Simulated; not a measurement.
# Bi2Se3 quintuple layer bilayer (AB) in a perpendicular field, part 2 of 3

What dipole does a perpendicular field induce in the Bi2Se3 quintuple layer bilayer (AB), and does the gap follow? A positive field points along +c.

Plane-wave DFT, PBEsol-D3(BJ), built-in PAW.

So far. Step 2 (Relaxation): The lattice constant a goes from 4.190 to 4.069 Å.

### Step 3. Atoms held, field 0, start network

A sawtooth potential applies the field, turning back in the middle of the vacuum. With the dipole correction the typed value is the field outside the slab. The induced dipole is small, so the SCF threshold is tight.

The cell differs from the one that the last finished run ended in (c 66.000 → 34.245 Å).

input.yaml

```yaml
crystal:
  lattice:
    - [4.0687344094, 0.0, 0.0]
    - [-2.0343672047, 3.5236273598, 0.0]
    - [0.0, 0.0, 34.2450707417]
  atoms:
    - { symbol: Se, position: [0.3333333333, 0.6666666667, 0.2628115465] }
    - { symbol: Bi, position: [0.6666666667, 0.3333333333, 0.3087737019] }
    - { symbol: Se, position: [0.0, 0.0, 0.3645917047] }
    - { symbol: Bi, position: [0.3333333333, 0.6666666667, 0.4201892392] }
    - { symbol: Se, position: [0.6666666667, 0.3333333333, 0.4664389151] }
    - { symbol: Se, position: [0.0, 0.0, 0.5335610849] }
    - { symbol: Bi, position: [0.3333333333, 0.6666666667, 0.5798107608] }
    - { symbol: Se, position: [0.6666666667, 0.3333333333, 0.6354082953] }
    - { symbol: Bi, position: [0.0, 0.0, 0.6912262981] }
    - { symbol: Se, position: [0.3333333333, 0.6666666667, 0.7371884535] }
kpoints:
  mp_grid: { grid: [12, 12, 1] }
  band_path:
    path: [[0, 0, 0], [0.5, 0, 0], [0.33333333, 0.33333333, 0], [0, 0, 0]]
    npoints: 16
hamiltonian:
  xc: pbesol
  dispersion: d3bj
scf:
  occupations: { method: fermi_dirac, width: 0.05 }
  convergence: { dr2_threshold: 1.0e-10 }
efield:
  axis: 3
  dipole_correction: true
  ramp_position: 0.97
  ramp_width: 0.06
  amplitude: 0
output:
  dos: { projected: true, e_range: [-6, 5] }
  bader: true
  write_potential: true
  write_density: true
  volumetric_format: npy
  elf: true
```

Run with:

```bash
dft run input.yaml --threads 4 --pin off --max-ram 12288MiB --backend cpu --events-out ev --progress --plain --runs-dir out
```

Numbers of over 12 decimals in the logs are rounded to 6 here.

What it wrote:

```text
[...]
Crystal: 10 atoms, lattice volume = 490.961 Å³
Basis set: ecut = 420 eV, 9583 PW (Γ)
Bands: 94, of which v1, the nominal top of the filled ones, is band 78 counted from 1 (77 counted from 0)
Symmetry: 6 space group operations
k-points: 19 of 144 (time reversal used)
[...]
SCF iter   1: F=—  HF=-81520.341883 eV  |F-HF|=—  |Δ(HF+E_count)|=         —  Δρ=2.35e-3  dr2=6.69e-2  ethr=1.77e-3  p=0.000 e·Å  D=2.75e-13 V/Å  ΔV_dip=-0.00 eV  dr2_dipole=1.99e-8  V_vac-E_F(+/−)=5.41/5.41 eV  ⟨swp⟩=8.3  Hψ=7703  notcnv=0  defer=36
efield: sawtooth ramp at fractional position 0.9700 (set: `efield.ramp_position`, or a place that a band, a saddle search or an elastic batch's reference lends), width 0.0600; the density the first Hamiltonian is built on has a dipole p = 0.000 e·Å; the dipole correction subtracts the counter field D = 2.75e-13 V/Å, which shifts the + side's vacuum level by -0.00 eV against the − side's; the planar-averaged density in the ramp window peaks in size at 2.4e-6 e/Å³
[...]
SCF iter   2: F=—  HF=-81520.331078 eV  |F-HF|=—  |Δ(HF+E_count)|=   1.08e-2  Δρ=1.05e-3  dr2=5.36e-2  ethr=4.29e-5  p=0.000 e·Å  D=2.13e-5 V/Å  ΔV_dip=-0.00 eV  dr2_dipole=5.16e-7  V_vac-E_F(+/−)=5.38/5.39 eV  ⟨swp⟩=2.0  Hψ=2557  notcnv=0  defer=163
[...]
SCF iter  15: F=-81520.327839 eV  HF=-81520.327839 eV  |F-HF|=1.16e-10  |Δ(HF+E_count)|=  1.31e-10  Δρ=4.14e-8  dr2=3.02e-11  ethr=1.00e-12  p=-0.000 e·Å  D=-5.19e-8 V/Å  ΔV_dip=0.00 eV  dr2_dipole=2.44e-12  V_vac-E_F(+/−)=5.29/5.29 eV  ⟨swp⟩=12.2  Hψ=6623  notcnv=0
SCF 1 converged in 15 iterations: F = -81520.327839 eV  dr2 = 3.02e-11
[...]
NSCF: frozen V_eff on 49 k-points
efield: sawtooth ramp at fractional position 0.9700 (kept from the solve that this one continues, or follows in the run), width 0.0600; the density the first Hamiltonian is built on has a dipole p = -0.000 e·Å; the dipole correction subtracts the counter field D = -5.19e-8 V/Å, which shifts the + side's vacuum level by +0.00 eV against the − side's; the planar-averaged density in the ramp window peaks in size at 3.6e-6 e/Å³
[...]
SCF converged after 15 iterations
Free energy (F): -81520.327839 eV
[...]
Internal energy: -81520.327708 eV  (E = F + TS)
E sigma→0 (E₀):  -81520.327773 eV
Entropy (-TS):   -0.000131 eV (-0.013 meV/atom)
Fermi energy:    2.985340 eV
Dipole field:    D = 0.000001 V/Å  (p = 0.000003 e·Å, saw-weighted, corrected)
Work function:   Φ+ = 5.2911 eV   Φ− = 5.2911 eV
Levels:          The Fermi level and band energies are counted from a zero that moves with the ramp; work functions are not
[...]
--- Band table (eV; the first three rows and the last of 19) ---
  k-point 0: bands = [... 74 lower, 1.7026, 1.7528, 1.8626, 2.7191, 3.1967, 3.6471, 4.3710, 4.3710, ... 12 higher]
  k-point 1: bands = [... 74 lower, 1.7640, 2.1581, 2.3027, 2.6426, 3.6291, 3.8477, 4.2090, 4.4848, ... 12 higher]
  k-point 2: bands = [... 74 lower, 1.7805, 2.0570, 2.2873, 2.5406, 3.9156, 4.2459, 4.6736, 4.7229, ... 12 higher]
  k-point 18: bands = [... 74 lower, 1.4989, 1.9422, 1.9422, 2.2287, 4.5602, 4.5602, 5.2291, 5.5699, ... 12 higher]
--- Bader charges: 10 sites ---
  site symbol  charge [e]  shift [e]
     0     Se     -0.5966     0.0000
     1     Bi      1.0028     0.0000
     2     Se     -0.8123     0.0000
     3     Bi      0.9711     0.0000
     4     Se     -0.5650     0.0000
     5     Se     -0.5650     0.0000
     6     Bi      0.9711     0.0000
     7     Se     -0.8124     0.0000
     8     Bi      1.0028     0.0000
     9     Se     -0.5966     0.0000
  estimated error of the sums over rays = 5.2e-4 e
```

Wall time 71 s (4 threads of Intel Xeon Platinum 8375C at 2.90GHz (Ice Lake), shared host); peak memory 2.4 GiB.

Reading the cycles: dr2 is the Hartree energy of the density residual (eV), the measure of convergence; HF is the Harris–Foulkes estimate of the energy, which meets the free energy F at convergence.

Numbers from this step:

```yaml
energy_at_zero_smearing: -81520.3278 eV
dipole_along_the_normal: 3.50e-6 e·Å
gap_along_the_path: 0.4298 eV
smallest_direct_gap_along_the_path: 0.4776 eV
ionisation_energy_upper_face: 5.510 eV
electron_affinity_upper_face: 5.080 eV
gap_the_smaller_of_path_and_mesh: 0.4298 eV
```

Running mean over a fixed 2.7 Å (it still follows the layers) of the planar mean; the ramp of the sawtooth is left out. Table of electron's electrostatic potential energy less the Fermi level by z:

| z (Å) | electron's electrostatic potential energy less the Fermi level (eV) |
| --- | --- |
| 4 | 5.29 |
| 5 | 5.29 |
| 6 | 5.26 |
| 7 | 4.62 |
| 8 | 2.08 |
| 9 | -2.19 |
| 10 | -6.57 |
| 11 | -6.31 |
| 12 | -3.61 |
| 13 | -3.77 |
| 14 | -6.35 |
| 15 | -6.59 |
| 16 | -2.32 |
| 17 | -0.307 |
| 18 | -1.29 |
| 19 | -6.15 |
| 20 | -6.50 |
| 21 | -4.80 |
| 22 | -2.68 |
| 23 | -6.04 |
| 24 | -6.61 |
| 25 | -3.75 |
| 26 | 1.28 |
| 27 | 4.10 |
| 28 | 5.22 |
| 29 | 5.29 |
| 30 | 5.29 |

The density of states has structure finer than the step of the table below, so its rows give means over 0.25 eV, whole bins alone (the curve runs from -6 to 2.19 eV). Peaks (eV: height): -1.700: 14.9, -1.530: 17.5, -1.340: 14.2, -0.730: 15.1, -0.680: 14.5, 1.880: 16.7, 2.020: 13.5.

Density of states against energy, zero at the Fermi level of the run, which the smearing sets inside the gap; means over each step:

| energy (eV) | density of states (states/eV a cell) |
| --- | --- |
| -5.75 | 1.12 |
| -5.50 | 2.86 |
| -5.25 | 4.07 |
| -5.00 | 2.52 |
| -4.75 | 3.28 |
| -4.50 | 5.94 |
| -4.25 | 7.02 |
| -4.00 | 6.83 |
| -3.75 | 8.48 |
| -3.50 | 8.79 |
| -3.25 | 8.04 |
| -3.00 | 8.95 |
| -2.75 | 8.10 |
| -2.50 | 7.59 |
| -2.25 | 8.00 |
| -2.00 | 6.73 |
| -1.75 | 8.69 |
| -1.50 | 8.75 |
| -1.25 | 8.15 |
| -1.00 | 7.34 |
| -0.75 | 9.37 |
| -0.50 | 2.90 |
| -0.25 | 0.211 |
| 0.00 | 0 |
| 0.25 | 0.0242 |
| 0.50 | 0.129 |
| 0.75 | 0.504 |
| 1.00 | 2.56 |
| 1.25 | 6.03 |
| 1.50 | 6.78 |
| 1.75 | 6.57 |
| 2.00 | 9.18 |

Projected DOS per atom over height of the atomic layer and energy from the Fermi level. Layers: Se Bi Se Bi Se Se Bi Se Bi Se from below.

Values in states/eV, 22 rows by 10 columns, each cell a mean:
```
0.72 1.27 0.11 1.18 0.66 0.66 1.18 0.11 1.27 0.72
0.51 0.96 0.13 1.08 0.46 0.46 1.08 0.13 0.96 0.51
0.47 0.79 0.19 0.95 0.45 0.45 0.95 0.19 0.79 0.47
0.11 0.23 0.06 0.26 0.10 0.10 0.26 0.06 0.23 0.11
0.01 0.02 0.01 0.03 0.01 0.01 0.03 0.01 0.02 0.01
0.00 0.00 0.00 0.00 0.00 0.00 0.00 0.00 0.00 0.00
0.01 0.01 0.02 0.03 0.06 0.06 0.03 0.02 0.01 0.01
0.80 0.18 0.81 0.30 1.01 1.01 0.30 0.81 0.18 0.80
1.10 0.26 1.06 0.24 0.93 0.93 0.24 1.06 0.26 1.10
1.22 0.19 1.50 0.27 1.08 1.08 0.27 1.50 0.19 1.22
1.32 0.18 1.37 0.27 0.91 0.91 0.27 1.37 0.18 1.32
1.31 0.33 0.97 0.36 0.90 0.90 0.36 0.97 0.33 1.31
1.19 0.53 0.59 0.51 0.85 0.85 0.51 0.59 0.53 1.19
1.18 0.68 0.73 0.61 1.04 1.04 0.61 0.73 0.68 1.18
0.98 0.71 0.76 0.59 0.99 0.99 0.59 0.76 0.71 0.98
0.91 0.80 0.98 0.76 1.06 1.06 0.76 0.98 0.80 0.91
0.57 0.64 0.87 0.60 0.80 0.80 0.60 0.87 0.64 0.57
0.54 0.70 0.81 0.56 0.83 0.83 0.56 0.81 0.70 0.54
0.21 0.37 0.56 0.42 0.39 0.39 0.42 0.56 0.37 0.21
0.16 0.31 0.48 0.38 0.30 0.30 0.38 0.48 0.31 0.16
0.14 0.28 0.45 0.38 0.30 0.30 0.38 0.45 0.28 0.14
0.02 0.05 0.09 0.10 0.09 0.09 0.10 0.09 0.05 0.02
```
Columns: height of the atomic layer (Å) from 9 to 25.2 (not evenly spaced); rows upwards: energy from the Fermi level (eV) from -5.96 to 2.14.

The electronic bands at the labelled points (eV, zero at the Fermi level of the run, which the smearing sets inside the gap):

| point | band 75 | band 76 | band 77 | band 78 | band 79 | band 80 | band 81 | band 82 |
| --- | --- | --- | --- | --- | --- | --- | --- | --- |
| Γ | -1.28 | -1.23 | -1.12 | -0.27 | 0.21 | 0.66 | 1.39 | 1.39 |
| halfway | -1.32 | -1.24 | -0.89 | -0.41 | 0.91 | 1.39 | 1.90 | 2.02 |
| M | -1.70 | -1.38 | -1.30 | -0.84 | 0.89 | 1.27 | 1.90 | 1.90 |
| halfway | -1.49 | -1.23 | -1.05 | -0.70 | 1.34 | 1.61 | 1.99 | 2.16 |
| K | -1.49 | -1.04 | -1.04 | -0.76 | 1.57 | 1.57 | 2.24 | 2.58 |
| halfway | -1.13 | -0.93 | -0.74 | -0.73 | 1.41 | 1.61 | 1.77 | 1.85 |
| Γ | -1.28 | -1.23 | -1.12 | -0.27 | 0.21 | 0.66 | 1.39 | 1.39 |

Electrostatic potential energy in the ca plane at fractional y = 0.667, with atoms of Se and Bi within 0.2 Å of it. With pseudopotentials it is smooth inside the atoms' cores, unlike the true potential.

Values in eV, 6 rows by 16 columns, each cell a mean:
```
  8   8   8   8   8   8   8   6   0   0   3   4   5   4   3   6
  8   8   8   8   8   8   7   5   1   0   4   4   4   4   4   6
  8   8   8   8   8   8   3  -8   2   5   6   3 -16  -8   5   7
  8   8   8   8   8   8  -5  -8  -4   6   7  -3 -36 -26   4   7
  8   8   8   8   8   8  -4 -12  -3   6   7  -2 -34 -23   5   7
  8   8   8   8   8   8   5  -2   2   4   5   4  -7  -2   5   7
```
Columns run along c (16.0 Å, from fractional 0.05 to 0.52 of the cell; values clipped at the 3rd and 97th percentile), rows up along a (4.1 Å). Atoms in or near the plane, at fractional coordinates: Se at (0.26, 0.33), Bi at (0.42, 0.33).

Valence density in the ca plane at fractional y = 0.667, with atoms of Se and Bi within 0.2 Å of it. It is the smooth field of the valence electrons, not physical close to the nuclei.

Ten steps, logarithmic in the rise over the least value, from '0' (0 e/Å³) to '9' (30 e/Å³), each cell a mean:
```
00000000000000000000000111111111000001111000
00000000000000000000000111111111000001111000
00000000000000000000000111111111000001111000
00000000000000000001111110000110011111110000
00000000000000000012221100000000122321100000
00000000000000000124642100000000135542100000
00000000000000000137973100000001256663100000
00000000000000000138983100000001256663100000
00000000000000000125652100000000245542100000
00000000000000000012221100000000123321100000
00000000000000000001111110000000011111100000
```
Columns run along c (16.0 Å, from fractional 0.05 to 0.52 of the cell), rows up along a (4.1 Å). Atoms in or near the plane, at fractional coordinates: Se at (0.26, 0.33), Bi at (0.42, 0.33).

ELF in the ca plane at fractional y = 0.667, with atoms of Se and Bi within 0.2 Å of it. It is the smooth field of the valence electrons, not physical close to the nuclei.

Values, 6 rows by 16 columns, each cell a mean:
```
0.00 0.00 0.00 0.00 0.00 0.01 0.09 0.19 0.28 0.31 0.57 0.54 0.14 0.41 0.62 0.22
0.00 0.00 0.00 0.00 0.00 0.04 0.21 0.32 0.29 0.28 0.53 0.48 0.18 0.39 0.58 0.20
0.00 0.00 0.00 0.00 0.02 0.27 0.72 0.75 0.48 0.14 0.22 0.26 0.40 0.35 0.26 0.08
0.00 0.00 0.00 0.00 0.04 0.44 0.82 0.44 0.62 0.11 0.05 0.30 0.26 0.32 0.12 0.02
0.00 0.00 0.00 0.00 0.04 0.41 0.81 0.58 0.60 0.11 0.07 0.28 0.30 0.34 0.13 0.03
0.00 0.00 0.00 0.00 0.01 0.19 0.62 0.70 0.41 0.18 0.32 0.30 0.35 0.34 0.36 0.11
```
Columns run along c (16.0 Å, from fractional 0.05 to 0.52 of the cell), rows up along a (4.1 Å). Atoms in or near the plane, at fractional coordinates: Se at (0.26, 0.33), Bi at (0.42, 0.33).

The gap is 0.43 eV, with the valence edge 5.51 eV and the conduction edge 5.08 eV under the upper vacuum level. Spin-orbit coupling, left out in this run, matters for the bands of elements this heavy.

### Step 4. Single point, field 0.1 V/Å

input.yaml: that of step 3 with these lines changed.

```diff
@@ -30,8 +30,6 @@
   dipole_correction: true
-  ramp_position: 0.97
-  ramp_width: 0.06
-  amplitude: 0
+  ramp_position: 0.9679
+  ramp_width: 0.0642
+  amplitude: 0.1
 output:
-  dos: { projected: true, e_range: [-6, 5] }
-  bader: true
   write_potential: true
@@ -39,2 +37 @@
   volumetric_format: npy
-  elf: true
```

What it wrote:

```text
[...]
Crystal: 10 atoms, lattice volume = 490.961 Å³
Basis set: ecut = 420 eV, 9583 PW (Γ)
Bands: 94, of which v1, the nominal top of the filled ones, is band 78 counted from 1 (77 counted from 0)
Symmetry: 6 space group operations
k-points: 19 of 144 (time reversal used)
[...]
k-point 0: bands = [... 74 lower, 1.7057, 1.7431, 1.8718, 2.7185, 3.1963, 3.6473, 4.3691, 4.3691, ... 12 higher]
  k-point 1: bands = [... 74 lower, 1.7634, 2.1545, 2.3064, 2.6424, 3.6270, 3.8490, 4.2074, 4.4830, ... 12 higher]
  k-point 2: bands = [... 74 lower, 1.7823, 2.0559, 2.2877, 2.5413, 3.9140, 4.2467, 4.6722, 4.7211, ... 12 higher]
  k-point 18: bands = [... 74 lower, 1.4981, 1.9243, 1.9599, 2.2290, 4.5444, 4.5749, 5.2274, 5.5600, ... 12 higher]
[key lines of the parts left out:]
SCF converged after 21 iterations
Free energy (F): -81520.334885 eV
Fermi energy:    2.985076 eV
Dipole field:    D = 0.051938 V/Å  (p = 0.140920 e·Å, saw-weighted, corrected)
```

Elapsed: 53 s, on 4 threads; peak memory 2.1 GiB.

The dipole is 0.141 e·Å, and the gap 0.430 eV.

### Step 5. Atoms held, field -0.1 V/Å

input.yaml: that of step 4 with these lines changed.

```diff
@@ -32,3 +32,3 @@
   ramp_width: 0.0642
-  amplitude: 0.1
+  amplitude: -0.1
 output:
```

What it wrote:

```text
[...]
Crystal: 10 atoms, lattice volume = 490.961 Å³
Basis set: ecut = 420 eV, 9583 PW (Γ)
Bands: 94, of which v1, the nominal top of the filled ones, is band 78 counted from 1 (77 counted from 0)
Symmetry: 6 space group operations
k-points: 19 of 144 (time reversal used)
[...]
k-point 0: bands = [... 74 lower, 1.7057, 1.7431, 1.8718, 2.7185, 3.1963, 3.6473, 4.3691, 4.3691, ... 12 higher]
  k-point 1: bands = [... 74 lower, 1.7634, 2.1545, 2.3064, 2.6424, 3.6270, 3.8490, 4.2074, 4.4830, ... 12 higher]
  k-point 2: bands = [... 74 lower, 1.7823, 2.0559, 2.2877, 2.5413, 3.9140, 4.2467, 4.6722, 4.7211, ... 12 higher]
  k-point 18: bands = [... 74 lower, 1.4981, 1.9243, 1.9599, 2.2290, 4.5444, 4.5749, 5.2274, 5.5600, ... 12 higher]
[key lines of the parts left out:]
SCF converged after 20 iterations
Free energy (F): -81520.334885 eV
Fermi energy:    2.985076 eV
Dipole field:    D = -0.051938 V/Å  (p = -0.140920 e·Å, saw-weighted, corrected)
```

Elapsed: 47 s, on 4 threads; peak memory 2.1 GiB.

The dipole is -0.141 e·Å, and the gap 0.430 eV.

### Step 6. Single point, field 0.5 V/Å

input.yaml: that of step 5 with these lines changed.

```diff
@@ -30,5 +30,5 @@
   dipole_correction: true
-  ramp_position: 0.9679
-  ramp_width: 0.0642
-  amplitude: -0.1
+  ramp_position: 0.9202
+  ramp_width: 0.1596
+  amplitude: 0.5
 output:
```

What it wrote:

```text
[...]
Crystal: 10 atoms, lattice volume = 490.961 Å³
Basis set: ecut = 420 eV, 9583 PW (Γ)
Bands: 94, of which v1, the nominal top of the filled ones, is band 78 counted from 1 (77 counted from 0)
Symmetry: 6 space group operations
k-points: 19 of 144 (time reversal used)
[...]
k-point 0: bands = [... 74 lower, 1.7565, 1.7565, 1.9768, 2.7027, 3.1868, 3.6522, 4.3274, 4.3274, ... 12 higher]
  k-point 1: bands = [... 74 lower, 1.7935, 2.0973, 2.3649, 2.6389, 3.5833, 3.8733, 4.1730, 4.4422, ... 12 higher]
  k-point 2: bands = [... 74 lower, 1.8158, 2.0309, 2.2959, 2.5562, 3.8772, 4.2637, 4.6399, 4.6824, ... 12 higher]
  k-point 18: bands = [... 74 lower, 1.4792, 1.8504, 2.0267, 2.2347, 4.4704, 4.6207, 5.1904, 5.5171, ... 12 higher]
[key lines of the parts left out:]
SCF converged after 19 iterations
Free energy (F): -81520.504030 eV
Fermi energy:    2.979368 eV
Dipole field:    D = 0.259816 V/Å  (p = 0.704939 e·Å, saw-weighted, corrected)
```

Run time: 48 s. Hardware: 4 threads; peak memory 2.1 GiB.

The dipole is 0.705 e·Å, and the gap 0.431 eV.

### Step 7. Single point, field -0.3 V/Å

input.yaml: that of step 6 with these lines changed.

```diff
@@ -30,6 +30,8 @@
   dipole_correction: true
-  ramp_position: 0.9202
-  ramp_width: 0.1596
-  amplitude: 0.5
+  ramp_position: 0.9658
+  ramp_width: 0.0684
+  amplitude: -0.3
 output:
+  dos: { projected: true, e_range: [-6, 5] }
+  bader: true
   write_potential: true
@@ -37 +39,2 @@
   volumetric_format: npy
+  elf: true
```

What it wrote:

```text
[...]
Crystal: 10 atoms, lattice volume = 490.961 Å³
Basis set: ecut = 420 eV, 9583 PW (Γ)
Bands: 94, of which v1, the nominal top of the filled ones, is band 78 counted from 1 (77 counted from 0)
Symmetry: 6 space group operations
k-points: 19 of 144 (time reversal used)
[...]
--- Bader charges: 10 sites ---
  site symbol  charge [e]  shift [e]
     0     Se     -0.5741     0.0000
     1     Bi      0.9998     0.0000
     2     Se     -0.8121     0.0000
     3     Bi      0.9751     0.0000
     4     Se     -0.5722     0.0000
     5     Se     -0.5575     0.0000
     6     Bi      0.9667     0.0000
     7     Se     -0.8123     0.0000
     8     Bi      1.0055     0.0000
     9     Se     -0.6190     0.0000
  estimated error of the sums over rays = 5.3e-4 e
[key lines of the parts left out:]
SCF converged after 20 iterations
Free energy (F): -81520.391258 eV
Fermi energy:    2.983019 eV
Dipole field:    D = -0.155839 V/Å  (p = -0.422827 e·Å, saw-weighted, corrected)
```

Elapsed: 71 s, on 4 threads; peak memory 2.4 GiB.

The dipole is -0.423 e·Å, and the gap 0.430 eV.

(Continued in part 3 of 3.)

[Logs are printed without paths, hosts, clocks, repeated set-up lines and the standing remarks that a program may print on its own settings, such as how far it seeks lower states.]

[Hosts, paths, dates, database ids (printed as entryN), source tags and the programs' standing remarks are cut or masked in the printed files.]

[Maps of the electrostatic potential energy from the program leave out the sawtooth potential of an applied field or a dipole correction, so their vacuum need not be flat; planar profiles and work functions include it.]

[The density of states shown here was stored with 400 of the rows of the run's finer table, so its peaks can read low, often by over a quarter, or be missed, and its means over a window can be off by a tenth or more.]
